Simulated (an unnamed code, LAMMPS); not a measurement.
# Molecular dynamics of ionic liquid EMIM+ Br- at 450 K (160 atoms), part 2 of 3

Aim: follow ionic liquid EMIM+ Br- at 450 K (160 atoms) for a short time with forces from DFT, then look at structure and electrons in the last frame.

unnamed code; Kohn-Sham DFT, PBEsol, PAW (set soft_2), plane waves.

The cell: 48 C, 16 N, 88 H and 8 Br. The network of contacts between molecules at the start is that of the classical potential that made the cell. The functional has no dispersion term. The density was typed from a rule of thumb and may lie off the real one at this temperature. The Brillouin zone is sampled at Γ only, in a cell whose shortest periodic width is 12 Å.

So far. Step 3 (Single point at the start): The r.m.s. force component of 1.2 eV/Å sets the starting point.

**4. Dynamics at 450 K**

Without a thermostat the total energy must stay constant, which tests forces and time step. The time step is 0.5 fs, short enough for the stretching of bonds to hydrogen.

Contents of input.yaml:

```yaml
crystal:
  lattice:
    - [12.17923, 0.0, 0.0]
    - [0.0, 12.17923, 0.0]
    - [0.0, 0.0, 12.17923]
  atoms:
    [... the 160 atom lines of step 3 ...]
kpoints:
  mp_grid: { grid: [1, 1, 1] }
hamiltonian:
  xc: pbesol
scf:
  occupations: { method: fixed }
output:
  forces: true
md:
  timestep: 0.5
  n_steps: 250
  ensemble: nve
  temperature: 450
  initial_velocities: maxwell_boltzmann
  seed: 927
```

Command:

```console
> dft run input.yaml --threads 4 --pin off --max-ram 8192MiB --backend cpu --events-out ev --progress --plain --runs-dir out
```

Numbers of over 12 decimals in the logs are rounded to 6 here.

The program printed:

```text
Warning: md: disabling space-group detection — thermal motion breaks the input geometry's symmetry, so no spatial operation reduces the k-mesh or symmetrises the density; time reversal is kept, so that k and −k are solved as one point where they differ and the mesh holds both, and exact exchange and, on two spinor components, a DFT+U term hold to it where the run has them: [...]
[...]
Crystal: 160 atoms, lattice volume = 1806.590 Å³
Basis set: ecut = 420 eV, 35513 PW (Γ), exchange–correlation on 180×180×180 points (8 copies of the dense FFT grid, shifted against one another)
Bands: 368, of which v1, the nominal top of the filled ones, is band 208 counted from 1 (207 counted from 0)
Symmetry: 1 space group operations
k-points: 1
[...]
SCF iter   1: F=—  HF=-41178.925139 eV  |F-HF|=—  |Δ(HF+E_count)|=         —  Δρ=7.86e-3  dr2=1.57e0  ethr=1.77e-3  ⟨swp⟩=6.0  Hψ=1182  notcnv=0  defer=158
[...]
SCF iter  10: F=-41178.516705 eV  HF=-41178.516705 eV  |F-HF|=5.06e-8  |Δ(HF+E_count)|=   5.35e-7  Δρ=1.53e-6  dr2=5.87e-8  ethr=2.40e-11  ⟨swp⟩=5.0  Hψ=892  notcnv=0
SCF 1 converged in 10 iterations: F = -41178.516705 eV  dr2 = 5.87e-8
[...]
md step     0: t =     0.00 fs  T =   450.0 K  F+E_penalty+E_count = -41178.51670532 eV  E_kin = 9.248553 eV  conserved = -41169.26815239 eV  (10 SCF iters)
[... from here on, the SCF cycles and remarks between the steps are left out ...]
md step     1: t =     0.50 fs  T =   446.9 K  F+E_penalty+E_count = -41178.45032588 eV  E_kin = 9.184034 eV  conserved = -41169.26629164 eV  (8 SCF iters)
md step     2: t =     1.00 fs  T =   455.9 K  F+E_penalty+E_count = -41178.64462544 eV  E_kin = 9.369511 eV  conserved = -41169.27511474 eV  (8 SCF iters)
md step     3: t =     1.50 fs  T =   470.9 K  F+E_penalty+E_count = -41178.96388584 eV  E_kin = 9.677248 eV  conserved = -41169.28663748 eV  (8 SCF iters)
md step     4: t =     2.00 fs  T =   483.2 K  F+E_penalty+E_count = -41179.22300232 eV  E_kin = 9.930206 eV  conserved = -41169.29279646 eV  (8 SCF iters)
md step     5: t =     2.50 fs  T =   487.3 K  F+E_penalty+E_count = -41179.30779160 eV  E_kin = 10.015514 eV  conserved = -41169.29227734 eV  (5 SCF iters)
md step     6: t =     3.00 fs  T =   482.5 K  F+E_penalty+E_count = -41179.20438921 eV  E_kin = 9.916624 eV  conserved = -41169.28776534 eV  (4 SCF iters)
md step     7: t =     3.50 fs  T =   471.2 K  F+E_penalty+E_count = -41178.96566552 eV  E_kin = 9.683589 eV  conserved = -41169.28207636 eV  (4 SCF iters)
md step     8: t =     4.00 fs  T =   457.0 K  F+E_penalty+E_count = -41178.66937210 eV  E_kin = 9.392431 eV  conserved = -41169.27694097 eV  (4 SCF iters)
md step     9: t =     4.50 fs  T =   443.6 K  F+E_penalty+E_count = -41178.38984463 eV  E_kin = 9.116669 eV  conserved = -41169.27317584 eV  (4 SCF iters)
md step    10: t =     5.00 fs  T =   433.6 K  F+E_penalty+E_count = -41178.18334669 eV  E_kin = 8.912311 eV  conserved = -41169.27103559 eV  (8 SCF iters)
md step    11: t =     5.50 fs  T =   428.8 K  F+E_penalty+E_count = -41178.08255342 eV  E_kin = 8.812113 eV  conserved = -41169.27044040 eV  (4 SCF iters)
md step    12: t =     6.00 fs  T =   429.4 K  F+E_penalty+E_count = -41178.09688508 eV  E_kin = 8.825791 eV  conserved = -41169.27109385 eV  (4 SCF iters)
md step    13: t =     6.50 fs  T =   435.2 K  F+E_penalty+E_count = -41178.21666164 eV  E_kin = 8.944046 eV  conserved = -41169.27261523 eV  (5 SCF iters)
md step    14: t =     7.00 fs  T =   444.9 K  F+E_penalty+E_count = -41178.41890605 eV  E_kin = 9.144214 eV  conserved = -41169.27469194 eV  (4 SCF iters)
md step    15: t =     7.50 fs  T =   457.1 K  F+E_penalty+E_count = -41178.67241103 eV  E_kin = 9.395244 eV  conserved = -41169.27716703 eV  (4 SCF iters)
md step    16: t =     8.00 fs  T =   470.1 K  F+E_penalty+E_count = -41178.94076900 eV  E_kin = 9.660806 eV  conserved = -41169.27996253 eV  (4 SCF iters)
md step    17: t =     8.50 fs  T =   481.8 K  F+E_penalty+E_count = -41179.18441513 eV  E_kin = 9.901584 eV  conserved = -41169.28283146 eV  (4 SCF iters)
md step    18: t =     9.00 fs  T =   490.4 K  F+E_penalty+E_count = -41179.36506273 eV  E_kin = 10.079871 eV  conserved = -41169.28519203 eV  (4 SCF iters)
md step    19: t =     9.50 fs  T =   494.7 K  F+E_penalty+E_count = -41179.45442184 eV  E_kin = 10.167954 eV  conserved = -41169.28646815 eV  (4 SCF iters)
md step    20: t =    10.00 fs  T =   494.1 K  F+E_penalty+E_count = -41179.44226117 eV  E_kin = 10.155631 eV  conserved = -41169.28663049 eV  (8 SCF iters)
md step    21: t =    10.50 fs  T =   489.1 K  F+E_penalty+E_count = -41179.33708799 eV  E_kin = 10.051340 eV  conserved = -41169.28574820 eV  (5 SCF iters)
md step    22: t =    11.00 fs  T =   480.9 K  F+E_penalty+E_count = -41179.16574698 eV  E_kin = 9.882851 eV  conserved = -41169.28289580 eV  (5 SCF iters)
md step    23: t =    11.50 fs  T =   472.3 K  F+E_penalty+E_count = -41178.98421497 eV  E_kin = 9.706825 eV  conserved = -41169.27738977 eV  (4 SCF iters)
[...]
md step   243: t =   121.50 fs  T =   470.3 K  F+E_penalty+E_count = -41178.93986863 eV  E_kin = 9.665345 eV  conserved = -41169.27452355 eV  (5 SCF iters)
md step   244: t =   122.00 fs  T =   465.6 K  F+E_penalty+E_count = -41178.84302578 eV  E_kin = 9.568853 eV  conserved = -41169.27417230 eV  (5 SCF iters)
md step   245: t =   122.50 fs  T =   464.6 K  F+E_penalty+E_count = -41178.82250900 eV  E_kin = 9.547695 eV  conserved = -41169.27481408 eV  (4 SCF iters)
md step   246: t =   123.00 fs  T =   466.7 K  F+E_penalty+E_count = -41178.86709893 eV  E_kin = 9.591218 eV  conserved = -41169.27588133 eV  (4 SCF iters)
md step   247: t =   123.50 fs  T =   471.1 K  F+E_penalty+E_count = -41178.95885951 eV  E_kin = 9.681916 eV  conserved = -41169.27694357 eV  (4 SCF iters)
md step   248: t =   124.00 fs  T =   476.9 K  F+E_penalty+E_count = -41179.07988506 eV  E_kin = 9.802073 eV  conserved = -41169.27781207 eV  (4 SCF iters)
md step   249: t =   124.50 fs  T =   483.5 K  F+E_penalty+E_count = -41179.21550450 eV  E_kin = 9.937009 eV  conserved = -41169.27849544 eV  (4 SCF iters)
md step   250: t =   125.00 fs  T =   490.2 K  F+E_penalty+E_count = -41179.35458630 eV  E_kin = 10.075558 eV  conserved = -41169.27902873 eV  (8 SCF iters)
SCF converged after 8 iterations
Free energy (F): -41179.354586 eV
[...]
Internal energy: -41179.354586 eV  (E = F + TS)
E sigma→0 (E₀):  -41179.354586 eV
Fermi energy:    0.426616 eV
[...]
--- Forces (eV/Å), atoms counted from 1 ---
  atom   1  C     -0.59333131    -0.63703847     2.49191769
  atom   2  C     -3.24739394     1.37531675    -1.52833166
  atom   3  N      4.30659825     1.31638471     0.76839594
  atom   4  C     -0.18764792     1.74604538    -2.38920584
  atom   5  C     -0.75542820    -1.42239640     2.57648050
  atom   6  N     -1.61633098    -2.36100473    -1.55066171
  atom   7  C      1.75427629     0.08978976     2.03632989
  atom   8  C     -0.50404089    -0.11272923     1.01270754
  atom   9  H     -0.83321600     0.07832790     0.41276980
  atom  10  H      0.34380266     0.12868503    -0.72328488
  atom  11  H      1.89168613    -0.02366206    -1.71127073
  atom  12  H     -0.02506448    -0.49595102     0.80856871
  atom  13  H      1.09898852    -0.75180461    -0.49739452
  atom  14  H     -0.21341752    -0.57739108     0.44894481
[...]
atom 159  Br    -0.10136785    -0.06206262     0.31474947
  atom 160  Br    -0.16433859     0.00381101     0.16645592
  max |Σ_I F_I| component: 1.57e-4 eV/Å
--- MD trajectory: 250 steps, t = 0.0 → 125.0 fs ---
  final state: T = 490.2 K   F+E_penalty+E_count = -41179.35458630 eV   E_kin = 10.075558 eV
  conserved energy: peak-to-peak 3.381e-2 eV (2.113e-4 eV/atom) over 125.0 fs
```

Run time: 34 min. Hardware: 4 threads of Arm Neoverse V2, shared host; peak memory 2.1 GiB; 2.2 h of CPU time.

The program notes that it switched symmetry off.

Rows from the run:

```tsv
time (fs)	T (K)	potential (meV/atom)	conserved (meV/atom)
0.0	450	0.0	0.00
8.5	482	-4.2	-0.09
16.5	454	-0.5	-0.03
25.0	474	-3.1	-0.08
33.5	475	-3.3	-0.13
41.5	467	-2.3	-0.06
50.0	495	-5.9	-0.15
58.5	454	-0.6	-0.07
66.5	491	-5.3	-0.07
75.0	461	-1.5	-0.06
83.5	469	-2.5	-0.09
91.5	491	-5.3	-0.07
100.0	472	-2.9	-0.05
108.5	477	-3.6	-0.09
116.5	526	-9.9	-0.11
125.0	490	-5.2	-0.07
```

Mean square displacement from the first frame to the last: C 0.24 Å², N 0.17 Å², H 0.75 Å², Br 0.19 Å².

Mean square displacement against time lag:

```tsv
time lag (fs)	Br (Å²)	C (Å²)	H (Å²)	N (Å²)
0.5	4.5e-6	2.3e-5	3.1e-4	2.2e-5
5.5	5.2e-4	0.00252	0.0283	0.00246
8.0	0.00106	0.00482	0.0476	0.00475
13.0	0.00270	0.0102	0.0861	0.00979
18.5	0.00531	0.0159	0.112	0.0147
23.5	0.00840	0.0208	0.120	0.0192
26.0	0.0102	0.0236	0.130	0.0219
31.5	0.0149	0.0307	0.158	0.0288
36.5	0.0198	0.0381	0.193	0.0346
39.0	0.0225	0.0420	0.211	0.0371
44.0	0.0284	0.0502	0.237	0.0414
49.5	0.0357	0.0600	0.271	0.0467
54.5	0.0429	0.0696	0.307	0.0529
57.0	0.0467	0.0745	0.328	0.0565
62.5	0.0554	0.0860	0.376	0.0649
```

The drift taken off is the plain mean over atoms, not the centre of mass, so with hydrogen in the cell the heavy atoms' values at short lags are too large.

Over the second half of 125 fs the temperature averages 482 K with swings of 17 K r.m.s. The conserved energy stays within 0.21 meV/atom, peak to peak. From first frame to last H has the largest mean square displacement, 0.75 Å² at the end; the farthest move is 1.84 Å. The run spans 0.12 ps, too short for its means to be equilibrium values.

**5. Local order late in the run**

The g(r) is a mean over the second half.

Density 1.41 g/cm³, 11.29 Å³ an atom.

Mean of 14 frames. Pair distribution functions g(r), in bins of 0.2 Å:

```tsv
r (Å)	total	H-H	H-C	H-N	H-Br	C-C	C-N
0.90	0.02	0.00	0.06	0.00	0.00	0.00	0.00
1.10	4.00	0.00	12.10	0.00	0.00	0.00	0.00
1.30	1.10	0.00	0.11	0.00	0.00	2.27	14.38
1.50	0.77	0.04	0.00	0.00	0.00	2.47	8.82
1.70	0.53	1.72	0.00	0.00	0.00	0.10	0.00
1.90	0.55	1.56	0.03	0.62	0.00	0.00	0.00
2.10	1.41	0.36	1.12	6.30	0.00	0.83	1.45
2.30	0.98	0.91	0.88	1.29	0.47	1.38	1.69
2.50	0.90	1.17	0.44	0.27	0.94	2.85	1.10
2.70	0.86	1.16	0.96	0.68	1.79	0.17	0.05
2.90	0.75	0.96	0.99	0.52	1.33	0.01	0.00
3.10	0.79	1.11	0.90	0.48	1.31	0.20	0.12
3.30	1.12	0.79	1.70	1.25	1.33	0.77	0.18
3.50	0.90	0.85	0.89	0.68	1.15	1.01	1.10
3.70	0.95	0.95	0.83	0.62	1.36	1.29	0.85
3.90	0.95	0.95	0.87	1.06	1.35	0.87	0.41
4.10	1.02	0.91	1.00	1.29	1.22	0.90	0.74
4.30	1.03	1.01	1.03	1.01	1.29	0.97	0.74
4.50	1.01	0.98	0.91	1.08	1.21	0.91	0.95
4.70	0.96	0.94	0.91	0.92	1.18	0.71	1.05
4.90	0.98	0.93	0.93	0.96	0.94	1.11	1.00
5.10	0.96	0.99	0.96	0.87	0.84	0.94	1.08
5.30	0.99	1.02	0.97	0.98	0.91	0.88	1.07
5.50	1.03	1.01	1.08	1.01	0.91	0.93	1.07
5.70	1.00	0.97	1.02	1.04	0.82	1.03	1.07
5.90	0.98	1.05	1.00	0.91	0.94	1.00	0.84
```

(Part 2 of 3 ends here.)

[Logs are printed without paths, hosts, clocks, repeated set-up lines and the standing remarks that a program may print on its own settings, such as how far it seeks lower states.]

[Hosts, paths, dates, database ids (printed as entryN), source tags and the programs' standing remarks are cut or masked in the printed files.]
